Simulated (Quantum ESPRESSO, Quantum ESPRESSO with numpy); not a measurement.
## MgH2 (invented, CdI2 type): Seebeck coefficient, 900 K against p-type doping, fitted and tested on a withheld row

System: MgH2 (invented, CdI2 type), 1 Mg and 2 H in the cell, space group P-3m1. Cell as run: a = 2.967, b = 2.967, c = 4.184 Å, angles 90.0, 90.0, 120.0°, 3 atoms. From the study “Carriers in MgH2 (invented, CdI2 type)”.

Method: DFT LDA, scalar-relativistic, plane waves, GBRV ultrasoft pseudopotentials (Quantum ESPRESSO 7.5). Settings shared by all rows: cutoff 45 Ry. Semilocal functionals usually give gaps that are too small, and light masses that are too light along with them. The structure was built on a prototype and is not known to exist; its stability against other structures was not tested.

Mean of the diagonal.

Results; the value marked ? is withheld:

| p-type doping (cm⁻³) | Seebeck coefficient, 900 K (μV/K) |
| --- | --- |
| 1.000e17 | 1009.7 |
| 1.000e18 | 811.2 |
| 3.000e18 | 716.6 |
| 1.000e19 | 612.8 |
| 3.000e19 | 518.2 |
| 1.000e20 | 414.7 |
| 3.000e20 | ? |
| 1.000e21 | 218.6 |

Q: Fit the rows given and predict the Seebeck coefficient, 900 K at p-type doping = 3.000e20 cm⁻³.

**Law.** For a non-degenerate semiconductor the Seebeck coefficient moves by (k/e) ln 10 = 198 μV/K for each decade of carriers, a straight line in log10 n. Only rows with |S| over 200 μV/K (a picked bound, near the onset of degeneracy) and past any maximum of |S| are used. In symbols, S = c0 + c1 log10 n, with Seebeck coefficient, 900 K in μV/K.

**Fit.** Least squares on 7 rows: the means are 18.9934 for log10 n and 614.543 for the value; the sums about the means are Sxx = 10.5008 and Sxy = -2078.03. So c1 = Sxy/Sxx = -197.894 and c0 = 614.543 − c1 × 18.9934 = 4373.22.

| p-type doping (cm⁻³) | log10 n | computed | fit | computed − fit |
| --- | --- | --- | --- | --- |
| 1.000e17 | 17 | 1009.7 | 1009.02 | 0.68 |
| 1.000e18 | 18 | 811.2 | 811.13 | 0.07 |
| 3.000e18 | 18.477 | 716.6 | 716.73 | -0.13 |
| 1.000e19 | 19 | 612.8 | 613.23 | -0.43 |
| 3.000e19 | 19.477 | 518.2 | 518.84 | -0.64 |
| 1.000e20 | 20 | 414.7 | 415.34 | -0.64 |
| 1.000e21 | 21 | 218.6 | 217.45 | 1.15 |

The slope is -198 μV/K a decade, 100 % of the non-degenerate 198.

**Prediction.** At p-type doping = 3.000e20 cm⁻³, log10 n = 20.477, so the law predicts 320.94 μV/K. The computed value is 320.5 μV/K, 0.44 below the prediction (0.1 % of it). The row lies between fitted rows, so this is an interpolation. The miss is smaller than the rms residual of the fit, 0.63.

Measured cost of this study's runs, whether or not they are used above (Quantum ESPRESSO's pw.x, LDA, MgH2, 3 atoms, cutoff 45 Ry), all on 4 MPI ranks of Arm Neoverse V1, shared host:

| run | k-mesh | dense mesh | runs | wall time |
| --- | --- | --- | --- | --- |
| SCF | 9×9×4 | – | 2 | 2.3 to 2.6 s each |
| cell relaxation | 9×9×4 | – | 1 | 34 s |
| states at fixed density | 18×18×10 | 18×18×10 | 1 | 10 s |
| bands at fixed density | – | – | 4 | 1.9 to 5 s each |

Each time is that of one step. Some steps read the files of earlier runs, which need not all be listed here.

[Hosts, paths, dates, database ids (printed as entryN), source tags and the programs' standing remarks are cut or masked in the printed files.]
